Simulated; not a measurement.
## VSe2 monolayer (2H): heat capacity C_V against temperature, fitted and tested on a withheld row

System: VSe2 monolayer (2H), 1 V and 2 Se in the cell. Cell as run: a = 3.340, b = 3.340, c = 30.460 Å, angles 90.0, 90.0, 120.0°, 3 atoms. From the study “VSe2 monolayer (2H): phonons and vibrational spectra”.

Method: DFT PBE, scalar-relativistic, plane waves, PAW. Settings shared by all rows: cutoff 420 eV, 12×12×1 k-mesh, 6×6×1 q-mesh, Gaussian occupations, smearing width 0.01 eV, collinear spin, starting moments 1.02 0 0 μB. The run is spin-polarised, with a total moment of 1.00 μB a cell (absolute 1.31). Values taken over the cell's volume include its vacuum. The program's warnings: eigensolver not converged, magnetic order settling ended and phonon interpolation lacks dipole term. Without the field, the optical modes at Γ span 118 to 339 cm⁻¹. The ferromagnetic order comes from parallel starting moments and need not be the ground state. In a sheet or slab the interpolated bending branch near Γ is rough, since the rotational sum rule isn't imposed. A phonon run warned that its eigensolver left some bands unconverged in a pass. The starting cell was built on a prototype and not taken from a measurement. These are harmonic frequencies at zero temperature: anharmonic shifts, linewidths and thermal expansion are left out.

Harmonic thermodynamic functions per atom, from the density of states. Interpolated from a 6×6×1 q mesh.

Results; the value marked ? is withheld:

```tsv
temperature (K)	heat capacity C_V (J/mol-atom/K)
0	0.00
100	14.61
200	21.22
300	?
400	23.89
500	24.25
600	24.46
700	24.58
800	24.66
900	24.72
1000	24.76
```

What heat capacity C_V should the row at temperature = 300 K hold? Fit a suitable law to the other rows.

**Law.** At high temperature the harmonic heat capacity approaches 3R as C_V = 3R (1 − Θ²/20T² + b/T⁴), a parabola in 1/T², with Θ the second-moment Debye temperature. Only rows above 0.85 × 3R are used. In symbols, C_V = c0 + c1 w + c2 w², w = 10⁴/T², with heat capacity C_V in J/mol-atom/K.

**Fit.** Least squares on 8 rows gives c0 = 24.9303, c1 = -17.2945 and c2 = 9.8139.

```tsv
temperature (K)	w	computed	fit	computed − fit
200	0.25	21.22	21.220	0.000
400	0.0625	23.89	23.888	0.002
500	0.04	24.25	24.254	-0.004
600	0.027778	24.46	24.457	0.003
700	0.020408	24.58	24.581	-0.001
800	0.015625	24.66	24.662	-0.002
900	0.012346	24.72	24.718	0.002
1000	0.01	24.76	24.758	0.002
```

The intercept, 24.93, stands against 3R = 24.94 J/(mol K). From the linear term, Θ = √(−20 × 10⁴ c1 / c0) = 372 K.

**Prediction.** At temperature = 300 K, w = 0.11111, so the law predicts 23.130 J/mol-atom/K. The computed value is 23.13 J/mol-atom/K, within one unit of its last digit of the prediction. The row lies between fitted rows, so this is an interpolation. The miss is of the size of the rounding of the printed values.

Run time: 16 min on 8 threads of Arm Neoverse V1, shared host (DFPT phonons, PBE, spin-polarised, VSe2, 3 atoms, k-mesh 12×12×1, cutoff 420 eV, q-mesh 6×6×1).

[Logs are printed without paths, hosts, clocks, repeated set-up lines and the standing remarks that a program may print on its own settings, such as how far it seeks lower states.]

[Hosts, paths, dates, database ids (printed as entryN), source tags and the programs' standing remarks are cut or masked in the printed files.]
